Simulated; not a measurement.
# Hf2CS2 MXene monolayer in a perpendicular field

What dipole does a perpendicular field induce in the Hf2CS2 MXene monolayer? A positive field points along +c.

Method: plane-wave DFT, PBE-D3(BJ), built-in PAW, in the first sound run; inputs show where later runs differ.

### Step 1. The starting structure

The cell holds 5 atoms: 2 S, 2 Hf and 1 C. Cell: a = 3.289 Å, b = 3.289 Å, c = 43.420 Å, α = 90.0°, β = 90.0°, γ = 120.0°. Vacuum lies along c.

### Step 2. Relaxation

The starting cell is a guess, so the in-plane lattice and the atoms are relaxed first, with the slab cut off from its images along the normal.

input.yaml

```yaml
crystal:
  lattice:
    - [3.289, 0.0, 0.0]
    - [-1.6445, 2.848357553, 0.0]
    - [0.0, 0.0, 43.4202985289]
  atoms:
    - { symbol: S, position: [0.3333333333, 0.6666666667, 0.428371076] }
    - { symbol: Hf, position: [0.6666666667, 0.3333333333, 0.4701118643] }
    - { symbol: C, position: [0.0, 0.0, 0.5] }
    - { symbol: Hf, position: [0.3333333333, 0.6666666667, 0.5298881357] }
    - { symbol: S, position: [0.6666666667, 0.3333333333, 0.571628924] }
  periodic: [true, true, false]
kpoints:
  mp_grid: { grid: [12, 12, 1] }
hamiltonian:
  xc: pbe
  dispersion: d3bj
scf:
  occupations: { method: fermi_dirac, width: 0.05 }
  convergence: { dr2_threshold: 1.0e-09 }
relax:
  f_tol: 0.004
  max_steps: 90
  cell: {}
output:
  write_potential: true
  write_density: true
  volumetric_format: npy
```

On the command line:

```sh
dft run input.yaml --threads 4 --pin off --max-ram 6144MiB --backend cpu --events-out ev --progress --plain --runs-dir out
```

Numbers of over 12 decimals in the logs are rounded to 6 here.

The log of the run:

```text
Warning: relax.cell: scf.convergence.dr2_threshold = 1e-9 eV is looser than the 1.90043192953e-10 eV advised for a relaxation that steers and ends on the stress (1e-10 eV for each atom of the cell: 5, times the square of relax.cell.stress_2d_tol = 0.05 N/m over 16.2 Å (the atoms' height at the walk's start and 5 Å past either face), 3.083e-2 GPa, over a crystal's default 0.05). What an SCF threshold leaves in a stress goes as its square root, and in the free energy as the threshold itself, and one threshold admits the most on a small cell: [figures from the program's tests cut] Set scf.convergence.dr2_threshold to 1.90043192953e-10 eV or tighter. [rest of the remark cut]
Engine: dft, x86_64-unknown-linux-gnu
Pseudopotentials: kind: paw
Pseudopotential: S, paw, valence charge 6, recommended cutoff 420 eV (normal), S.paw
Pseudopotential: Hf, paw, valence charge 26, recommended cutoff 420 eV (normal), Hf.paw
Pseudopotential: C, paw, valence charge 4, recommended cutoff 420 eV (normal), C.paw
Functional definition: PBE
  parameter kappa = 0.804
  parameter beta = 0.066725
  exchange = pbe_x(kappa = kappa, mu = beta*pi^2/3)
  correlation = pbe_c(beta = beta)
Crystal: 5 atoms, lattice volume = 406.772 Å³
Basis set: ecut = 420 eV, 8101 PW (Γ), exchange–correlation on 48×48×600 points (8 copies of the dense FFT grid, shifted against one another)
Bands: 41, of which v1, the nominal top of the filled ones, is band 34 counted from 1 (33 counted from 0)
Symmetry: 12 space group operations
Space group: P-3m1 (ITA 164), of the structure as read, at distance tolerance 7.4e-5 Å
k-points: 19 of 144
Non-local potential: S, projectors of the file, l = 0: 2, l = 1: 2, l = 2: 2
Non-local potential: Hf, projectors of the file, l = 0: 3, l = 1: 2, l = 2: 2, l = 3: 3
Non-local potential: C, projectors of the file, l = 0: 2, l = 1: 2, l = 2: 1
PAW form: soft (Blöchl's): semilocal exchange-correlation on the pseudo side does not see the compensation charge
PAW one-centre angular grid: S, 110 points (default); XC on 64 Gauss nodes
PAW one-centre angular grid: Hf, 590 points (default); XC on 64 Gauss nodes
PAW one-centre angular grid: C, 110 points (default); XC on 64 Gauss nodes
Initial density: superposition of atomic densities (neutral atoms: chi_scale 0, normalization atom), corrected by the library's trained network
Initial wavefunctions: pseudopotential atomic-orbital guess
Functional: x = pbe(κ = 0.804, μ = 0.219515), c = pbe(β = 0.066725)
SCF iter   1: F=—  HF=-33504.694896 eV  |F-HF|=—  |Δ(HF+E_count)|=         —  Δρ=1.95e-3  dr2=4.71e-2  ethr=1.77e-3  ⟨swp⟩=13.8  Hψ=5063  notcnv=0  defer=7
preconditioner: auto → LDOS  [insulator: Δε(μ)=0.166 eV  Ē_g=16.152 eV  σ=0.050 eV  W_gap=0.51  n_scr=26 (ndim 8)  ℏωp=14.7 eV  f_vac=0.777  D(μ)=2.20/eV (n_scr^D=12)  ε∞_Penn≈1.8  β→1.0]
SCF iter   2: F=—  HF=-33504.693442 eV  |F-HF|=—  |Δ(HF+E_count)|=   1.45e-3  Δρ=1.40e-3  dr2=1.02e-2  ethr=6.93e-5  ⟨swp⟩=3.7  Hψ=2137  notcnv=0  defer=29
SCF iter   3: F=—  HF=-33504.691604 eV  |F-HF|=—  |Δ(HF+E_count)|=   1.84e-3  Δρ=4.65e-4  dr2=1.82e-3  ethr=1.50e-5  ⟨swp⟩=3.2  Hψ=1920  notcnv=0  defer=29
SCF iter   4: F=—  HF=-33504.691211 eV  |F-HF|=—  |Δ(HF+E_count)|=   3.93e-4  Δρ=1.20e-4  dr2=1.20e-4  ethr=2.67e-6  ⟨swp⟩=3.8  Hψ=1990  notcnv=0  defer=29
SCF iter   5: F=—  HF=-33504.691212 eV  |F-HF|=—  |Δ(HF+E_count)|=   1.78e-6  Δρ=3.31e-5  dr2=3.98e-6  ethr=1.77e-7  ⟨swp⟩=2.8  Hψ=1662  notcnv=0  defer=29
SCF iter   6: F=—  HF=-33504.690955 eV  |F-HF|=—  |Δ(HF+E_count)|=   2.57e-4  Δρ=1.36e-5  dr2=5.62e-7  ethr=5.85e-9  ⟨swp⟩=4.0  Hψ=2242  notcnv=0  defer=29
SCF iter   7: F=—  HF=-33504.690956 eV  |F-HF|=—  |Δ(HF+E_count)|=   1.13e-6  Δρ=4.29e-6  dr2=6.27e-8  ethr=8.27e-10  ⟨swp⟩=3.1  Hψ=1763  notcnv=0  defer=29
SCF iter   8: F=—  HF=-33504.690957 eV  |F-HF|=—  |Δ(HF+E_count)|=   2.09e-7  Δρ=1.13e-6  dr2=3.50e-9  ethr=9.21e-11  ⟨swp⟩=3.7  Hψ=1945  notcnv=0  defer=29
SCF iter   9: F=-33504.690957 eV  HF=-33504.690957 eV  |F-HF|=7.26e-9  |Δ(HF+E_count)|=   6.59e-8  Δρ=1.93e-7  dr2=2.64e-10  ethr=1.47e-12  ⟨swp⟩=13.9  Hψ=8206  notcnv=0
SCF 1 converged in 9 iterations: F = -33504.690957 eV  dr2 = 2.64e-10
  greatest PAW one-centre occupation: 0.998 electrons in one spin orbital (limit 2), on the Hf atom at site 3 (counted from 0), in its partial waves of l = 0
relax step   1: F+E_penalty+E_count = -33504.69095675 eV  Δ(F+E_penalty+E_count) = +0.000e0 eV  max|allowed force component| = 1.945e0 eV/Å  Δτ_max = 0.0000 Å  P = +3.921 N/m  Ω = 406.772 Å³  fix = [c, alpha, beta]  reactions: c +0.000 N/m  (9 SCF iters, accepted)
Crystal: 5 atoms, lattice volume = 416.742 Å³
Basis set: ecut = 420 eV, 8257 PW (Γ), exchange–correlation on 48×48×600 points (8 copies of the dense FFT grid, shifted against one another)
Initial density: handed on by an earlier stage of this run
Initial wavefunctions: those handed on with the density
iter 1 solved again at ethr=3.13e-4 eV; its pass at ethr=3.10e-3 eV (dr2=2.13e-1 eV) is discarded
SCF iter   1: F=—  HF=-33505.208268 eV  |F-HF|=—  |Δ(HF+E_count)|=         —  Δρ=5.74e-3  dr2=2.34e-1  ethr=3.13e-4  ⟨swp⟩=3.5  Hψ=5968  notcnv=0
preconditioner: auto → LDOS  [insulator: Δε(μ)=0.148 eV  Ē_g=16.348 eV  σ=0.050 eV  W_gap=0.62  n_scr=26 (ndim 8)  ℏωp=14.6 eV  f_vac=0.788  D(μ)=0.63/eV (n_scr^D=6)  ε∞_Penn≈1.8  β→1.0]
SCF iter   2: F=—  HF=-33505.272066 eV  |F-HF|=—  |Δ(HF+E_count)|=   6.38e-2  Δρ=6.60e-3  dr2=5.32e-1  ethr=3.13e-4  ⟨swp⟩=5.3  Hψ=1859  notcnv=0
SCF iter   3: F=—  HF=-33505.152537 eV  |F-HF|=—  |Δ(HF+E_count)|=   1.20e-1  Δρ=1.51e-3  dr2=1.79e-2  ethr=3.13e-4  ⟨swp⟩=4.5  Hψ=1749  notcnv=0  defer=18
SCF iter   4: F=—  HF=-33505.148946 eV  |F-HF|=—  |Δ(HF+E_count)|=   3.59e-3  Δρ=4.60e-4  dr2=9.13e-4  ethr=2.63e-5  ⟨swp⟩=3.3  Hψ=1929  notcnv=0  defer=27
SCF iter   5: F=—  HF=-33505.149011 eV  |F-HF|=—  |Δ(HF+E_count)|=   6.49e-5  Δρ=1.12e-4  dr2=5.42e-5  ethr=1.34e-6  ⟨swp⟩=3.1  Hψ=1630  notcnv=0  defer=27
SCF iter   6: F=—  HF=-33505.149014 eV  |F-HF|=—  |Δ(HF+E_count)|=   3.47e-6  Δρ=3.56e-5  dr2=4.64e-6  ethr=7.98e-8  ⟨swp⟩=3.6  Hψ=1888  notcnv=0  defer=27
SCF iter   7: F=—  HF=-33505.148817 eV  |F-HF|=—  |Δ(HF+E_count)|=   1.97e-4  Δρ=8.44e-6  dr2=1.61e-7  ethr=6.83e-9  ⟨swp⟩=3.2  Hψ=1849  notcnv=0  defer=27
SCF iter   8: F=—  HF=-33505.148818 eV  |F-HF|=—  |Δ(HF+E_count)|=   2.05e-7  Δρ=3.31e-6  dr2=3.46e-8  ethr=2.36e-10  ⟨swp⟩=3.3  Hψ=1930  notcnv=0  defer=27
SCF iter   9: F=—  HF=-33505.148818 eV  |F-HF|=—  |Δ(HF+E_count)|=   5.97e-8  Δρ=9.08e-7  dr2=2.12e-9  ethr=5.09e-11  ⟨swp⟩=3.3  Hψ=1707  notcnv=0  defer=27
[...]
SCF iter   4: F=—  HF=-33504.961994 eV  |F-HF|=—  |Δ(HF+E_count)|=   1.56e-3  Δρ=1.79e-4  dr2=1.35e-4  ethr=1.10e-5  ⟨swp⟩=3.3  Hψ=1739  notcnv=0
SCF iter   5: F=—  HF=-33504.961967 eV  |F-HF|=—  |Δ(HF+E_count)|=   2.75e-5  Δρ=6.32e-5  dr2=2.08e-5  ethr=1.99e-7  ⟨swp⟩=3.6  Hψ=2011  notcnv=0
SCF iter   6: F=—  HF=-33504.961954 eV  |F-HF|=—  |Δ(HF+E_count)|=   1.28e-5  Δρ=1.88e-5  dr2=9.20e-7  ethr=3.05e-8  ⟨swp⟩=2.9  Hψ=1651  notcnv=0
SCF iter   7: F=—  HF=-33504.961755 eV  |F-HF|=—  |Δ(HF+E_count)|=   1.98e-4  Δρ=6.02e-6  dr2=1.01e-7  ethr=1.35e-9  ⟨swp⟩=3.6  Hψ=1885  notcnv=0
SCF iter   8: F=—  HF=-33504.961756 eV  |F-HF|=—  |Δ(HF+E_count)|=   6.79e-7  Δρ=1.72e-6  dr2=6.13e-9  ethr=1.49e-10  ⟨swp⟩=2.9  Hψ=1767  notcnv=0
SCF iter   9: F=-33504.961756 eV  HF=-33504.961756 eV  |F-HF|=2.41e-8  |Δ(HF+E_count)|=   1.60e-7  Δρ=3.67e-7  dr2=3.32e-10  ethr=1.47e-12  ⟨swp⟩=13.1  Hψ=7594  notcnv=0
SCF 3 converged in 9 iterations: F = -33504.961756 eV  dr2 = 3.32e-10
relax step   3: F+E_penalty+E_count = -33504.96175631 eV  Δ(F+E_penalty+E_count) = +1.871e-1 eV  max|allowed force component| = 1.961e0 eV/Å  Δτ_max = 0.1941 Å  P = -1.974 N/m  Ω = 455.304 Å³  energy of the carried Pulay correction = -5.472e-3 eV  fix = [c, alpha, beta]  (9 SCF iters, rejected (line search))
[...]
relax step   4: F+E_penalty+E_count = -33505.26439084 eV  Δ(F+E_penalty+E_count) = -1.156e-1 eV  max|allowed force component| = 1.151e-1 eV/Å  Δτ_max = 0.0427 Å  P = +0.113 N/m  Ω = 436.452 Å³  energy of the carried Pulay correction = -3.421e-3 eV  fix = [c, alpha, beta]  reactions: c +0.000 N/m  (10 SCF iters, accepted)
[...]
relax step   5: F+E_penalty+E_count = -33505.26487419 eV  Δ(F+E_penalty+E_count) = -4.833e-4 eV  max|allowed force component| = 2.270e-2 eV/Å  Δτ_max = 0.0054 Å  P = +0.006 N/m  Ω = 437.043 Å³  energy of the carried Pulay correction = -3.487e-3 eV  fix = [c, alpha, beta]  reactions: c +0.000 N/m  (8 SCF iters, accepted)
[...]
relax step   6: F+E_penalty+E_count = -33505.26489629 eV  Δ(F+E_penalty+E_count) = -2.210e-5 eV  max|allowed force component| = 1.684e-4 eV/Å  Δτ_max = 0.0009 Å  P = +0.002 N/m  Ω = 437.019 Å³  energy of the carried Pulay correction = -3.484e-3 eV  fix = [c, alpha, beta]  reactions: c +0.000 N/m  (6 SCF iters, accepted)
[...]
relax step   7: F+E_penalty+E_count = -33505.26948461 eV  Δ(F+E_penalty+E_count) = -4.588e-3 eV  max|allowed force component| = 1.127e-3 eV/Å  Δτ_max = 0.0000 Å  P = +0.052 N/m  Ω = 437.019 Å³  fix = [c, alpha, beta]  reactions: c +0.000 N/m  stress off target by 5.19e-2 N/m on what of the cell is left free  SCF on the basis re-selected at this cell (its energy is not comparable with the rows above)  (7 SCF iters)
[...]
relax step   8: F+E_penalty+E_count = -33505.26947513 eV  Δ(F+E_penalty+E_count) = +9.488e-6 eV  max|allowed force component| = 1.028e-4 eV/Å  Δτ_max = 0.0005 Å  P = +0.008 N/m  Ω = 437.192 Å³  energy of the carried Pulay correction = -1.745e-5 eV  fix = [c, alpha, beta]  reactions: c +0.000 N/m  (6 SCF iters, accepted)
iter 1 solved again at ethr=2.04e-7 eV; its pass at ethr=3.10e-3 eV (dr2=1.38e-4 eV) is discarded
SCF iter   1: F=—  HF=-33505.269640 eV  |F-HF|=—  |Δ(HF+E_count)|=         —  Δρ=1.59e-6  dr2=1.71e-8  ethr=2.04e-7  ⟨swp⟩=6.4  Hψ=8961  notcnv=0
eigensolver tolerance schedule: the retry pair's looser diagonalisation over-reported the residual by 8108.41 of it (diagonalisation noise at 1.14 of the residual, at the tolerance the schedule requests for it); recorded, not acted on — ethr = c·dr2/N_el stays at c = 1.0e-1
SCF iter   2: F=—  HF=-33505.269489 eV  |F-HF|=—  |Δ(HF+E_count)|=   1.51e-4  Δρ=3.58e-6  dr2=1.46e-7  ethr=2.51e-11  ⟨swp⟩=6.3  Hψ=3563  notcnv=0
SCF iter   3: F=—  HF=-33505.269489 eV  |F-HF|=—  |Δ(HF+E_count)|=   2.53e-8  Δρ=1.10e-6  dr2=7.27e-9  ethr=2.51e-11  ⟨swp⟩=3.7  Hψ=1915  notcnv=0
SCF iter   4: F=—  HF=-33505.269489 eV  |F-HF|=—  |Δ(HF+E_count)|=   2.53e-8  Δρ=7.73e-7  dr2=4.49e-9  ethr=1.07e-11  ⟨swp⟩=1.5  Hψ=966  notcnv=0
SCF iter   5: F=-33505.269489 eV  HF=-33505.269489 eV  |F-HF|=7.42e-9  |Δ(HF+E_count)|=   1.63e-8  Δρ=3.47e-7  dr2=7.44e-10  ethr=1.47e-12  ⟨swp⟩=15.2  Hψ=7771  notcnv=0
SCF 9 converged in 5 iterations: F = -33505.269489 eV  dr2 = 7.44e-10
relax step   9: F+E_penalty+E_count = -33505.26948888 eV  Δ(F+E_penalty+E_count) = -1.375e-5 eV  max|allowed force component| = 1.057e-4 eV/Å  Δτ_max = 0.0000 Å  P = +0.008 N/m  Ω = 437.192 Å³  fix = [c, alpha, beta]  reactions: c +0.000 N/m  stress off target by 8.15e-3 N/m on what of the cell is left free  SCF on the basis re-selected at this cell (its energy is not comparable with the rows above)  (5 SCF iters)
basis re-selected at this cell: Δ(F+E_penalty+E_count) = -1.375e-5 eV, ΔP = +0.000 N/m vs the last step (what re-selecting the basis moved, of the pressure what is left beyond the Pulay correction that the steps carried, after the strain that the cell walked since its last selection, with what the two solves' SCF thresholds leave and, on support functions, any second-order correction that the steps lacked; it is no m [...]
SCF converged after 5 iterations
Free energy (F): -33505.269489 eV
Harris-Foulkes:  -33505.269489 eV  (|F-HF|=7.42e-9)
Internal energy: -33505.264958 eV  (E = F + TS)
E sigma→0 (E₀):  -33505.267224 eV
Entropy (-TS):   -0.004531 eV (-0.906 meV/atom)
Fermi energy:    -6.227585 eV
--- Per-component energies (eV) ---
  E_band       = -1460.117229
  E_kinetic    = 1146.571802
  E_local      = -379615.207244  (includes V_loc(G=0)·N_el)
  E_nonlocal   = -2403.714343
  E_hartree    = 188674.732334
  E_xc         = -843.243766
  E_vxc        = -768.046604  (∫ρ·V_xc dr)
  E_paw        = -15154.342059  (= ΣΔE_a)
  E_vpaw       = 2830.822088  (= ΣTr[D̂ρ^β])
  E_aug_tail   = 0.000007  (compensation charges beyond the density's cutoff)
  E_ewald      = 174691.338867
  E_disp       = -1.400555  (pairwise vdW)
  E_smearing   = -0.004531  (= −TS)
  E_closure    = -0.000000  (closes the sum)
  Σ components = -33505.269489   (vs F -33505.269489, Δ=0.00e0)
--- Forces (eV/Å), atoms counted from 1 ---
  atom   1  S      0.00000000     0.00000000    -0.00006140
  atom   2  Hf     0.00000000    -0.00000000    -0.00010565
  atom   3  C     -0.00000000    -0.00000000     0.00000000
  atom   4  Hf     0.00000000     0.00000000     0.00010565
  atom   5  S      0.00000000    -0.00000000     0.00006140
  max |Σ_I F_I| component: 1.39e-17 eV/Å
--- 2D stress c σ (N/m, compression-positive) ---
        0.008151       0.000000      -0.000000
        0.000000       0.008151       0.000000
       -0.000000       0.000000       0.000000
  P = ½ c Tr σ = 0.0082 N/m
--- Band table (eV; the first three rows and the last of 19) ---
  k-point 0: bands = [... 30 lower, -7.3753, -6.7586, -5.6517, -5.6517, -4.5138, -4.5138, -4.2560, -2.6836, ... 3 higher]
  k-point 1: bands = [... 30 lower, -7.3839, -6.5450, -6.3871, -6.0133, -4.6201, -4.1610, -3.9472, -2.7335, ... 3 higher]
  k-point 2: bands = [... 30 lower, -7.6564, -7.4441, -6.5847, -6.5096, -5.1216, -3.6519, -3.4383, -2.8073, ... 3 higher]
  k-point 18: bands = [... 30 lower, -8.5932, -8.3212, -8.2644, -8.2644, -3.2107, -3.2107, -3.1630, -1.4165, ... 3 higher]
  the weakly bound empty levels are not read free of the cell's end (no_gap_told)
--- Relaxed structure (7 steps of the walk, 6 accepted, 2 SCFs on fresh bases) ---
  F+E_penalty+E_count = -33505.26948888 eV   max|allowed force component| = 1.057e-4 eV/Å   (the final SCF, on the basis selected at the relaxed cell)
  cell:  # Å, volume = 437.1923 Å³
    - [3.409766, 0.0, 0]
    - [-1.704883, 2.952944, 0]
    - [0, 0, 43.4202985289]
  atoms:
    - { symbol: S, position: [0.333333, 0.666667, 0.433726] }
    - { symbol: Hf, position: [0.666667, 0.333333, 0.469656] }
    - { symbol: C, position: [0, 0, 0.5] }
    - { symbol: Hf, position: [0.333333, 0.666667, 0.530344] }
    - { symbol: S, position: [0.666667, 0.333333, 0.566274] }
```

Run time: 39 s. Hardware: 4 threads of Intel Xeon Platinum 8488C (Sapphire Rapids), shared host; peak memory 1.1 GiB.

Step by step:

```tsv
step	energy less that of the first step (eV)	largest force component (eV/Å)	volume (Å³)
1	0.0000	1.9453	406.77
2	-0.4579	0.9512	416.74
3	-0.2708	1.9610	455.30
4	-0.5734	0.1151	436.45
5	-0.5739	0.0227	437.04
6	-0.5739	0.0002	437.02
7*	-0.5785	0.0011	437.02
8	-0.5785	0.0001	437.19
9*	-0.5785	0.0001	437.19
```

Relaxation steps marked * repeat the geometry before them on a plane-wave basis chosen anew for their cell, so energy and pressure can jump there. Relaxation step 3 was tried and not accepted.

The run keeps the 12 symmetry operations that it works with, so distortions that break them were not tested.

```tsv
cell as run	before	after	change
a (Å)	3.289	3.410	+3.7 %
b (Å)	3.289	3.410	+3.7 %
```

The atoms that moved most (Å, along periodic axes as changes of fractional coordinates times the final cell, across vacuum about the mean position):

```tsv
atom	dx	dy	dz	length
S1	0.000	0.000	0.233	0.233
S5	0.000	0.000	-0.233	0.233
Hf4	0.000	0.000	0.020	0.020
Hf2	0.000	0.000	-0.020	0.020
```

The relaxed structure:

```cif
data_structure
_symmetry_space_group_name_H-M 'P 1'
_symmetry_Int_Tables_number 1
_cell_length_a 3.4098
_cell_length_b 3.4098
_cell_length_c 43.4203
_cell_angle_alpha 90.000
_cell_angle_beta 90.000
_cell_angle_gamma 120.000
_cell_volume 437.19
loop_
_atom_site_label
_atom_site_type_symbol
_atom_site_fract_x
_atom_site_fract_y
_atom_site_fract_z
_atom_site_occupancy
S1 S 0.33333 0.66667 0.43373 1
Hf2 Hf 0.66667 0.33333 0.46966 1
C3 C 0.00000 0.00000 0.50000 1
Hf4 Hf 0.33333 0.66667 0.53034 1
S5 S 0.66667 0.33333 0.56627 1
```

Numbers from this step:

```yaml
energy_at_zero_smearing: -33505.2672 eV
```

The lattice constant a goes from 3.289 to 3.410 Å.

[end of part 1 of 4]

[Logs are printed without paths, hosts, clocks, repeated set-up lines and the standing remarks that a program may print on its own settings, such as how far it seeks lower states.]

[Hosts, paths, dates, database ids (printed as entryN), source tags and the programs' standing remarks are cut or masked in the printed files.]

[Maps of the electrostatic potential energy from the program leave out the sawtooth potential of an applied field or a dipole correction, so their vacuum need not be flat; planar profiles and work functions include it.]
